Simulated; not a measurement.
# Calculated records

```cif
data_kli2cl2f
_symmetry_space_group_name_H-M 'I4/mmm'
_symmetry_Int_Tables_number 139
_cell_length_a 3.6332
_cell_length_b 3.6332
_cell_length_c 18.0051
_cell_angle_alpha 90.000
_cell_angle_beta 90.000
_cell_angle_gamma 90.000
_cell_volume 237.67
loop_
_atom_site_label
_atom_site_type_symbol
_atom_site_symmetry_multiplicity
_atom_site_Wyckoff_symbol
_atom_site_fract_x
_atom_site_fract_y
_atom_site_fract_z
_atom_site_occupancy
Cl1 Cl 4 e 0.00000 0.00000 0.17763 1
F1 F 2 b 0.50000 0.50000 0.00000 1
K1 K 2 a 0.00000 0.00000 0.00000 1
Li1 Li 4 e 0.50000 0.50000 0.18374 1
_calc_subject '(KF)1(LiCl)2 [001] superlattice, started as rocksalt type: from the cell to its phonons'
_calc_method 'DFT PBE, scalar-relativistic, plane waves, PAW'
_calc_program 'unnamed code'
_calc_settings_of_one_run 'cutoff 420 eV, 8×8×8 k-mesh, fixed occupations'
_calc_cost '4 runs, 12 min in all on 4 threads of Arm Neoverse V2, shared host (the runs of this entry)'
_calc_notes 'The structure was built from a prototype and need not be the compound’s stable phase. The program’s warnings: symmetry narrowed by fft grid. The starting cell was built on a prototype and not taken from a measurement, so the phase need not exist. With the macroscopic field of the longitudinal modes the top of the zone-centre spectrum lies at 378 cm⁻¹, against 287 cm⁻¹ without it. These are harmonic frequencies at zero temperature: anharmonic shifts, linewidths and thermal expansion are left out.'
_calc_space_group_after_relaxation_within_0p01_a 'I4/mmm'
_calc_volume_per_atom '19.8 Å³'
_calc_gap_on_the_k_mesh '5.09 eV'
_calc_highest_optical_mode_at_the_zone_centre_no_lo_to_term '287 cm⁻¹'
_calc_top_of_the_zone_centre_spectrum_with_the_field '378 cm⁻¹'
_calc_lowest_optical_zone_centre_mode '-106 cm⁻¹'
_calc_mean_high_frequency_dielectric_constant '2.40'
_calc_largest_born_charge_third_of_the_trace '-1.22 e'
_calc_imaginary_modes_at_gamma_the_only_wavevector_solved 'yes'
```

[Logs are printed without paths, hosts, clocks, repeated set-up lines and the standing remarks that a program may print on its own settings, such as how far it seeks lower states.]

[Hosts, paths, dates, database ids (printed as entryN), source tags and the programs' standing remarks are cut or masked in the printed files.]
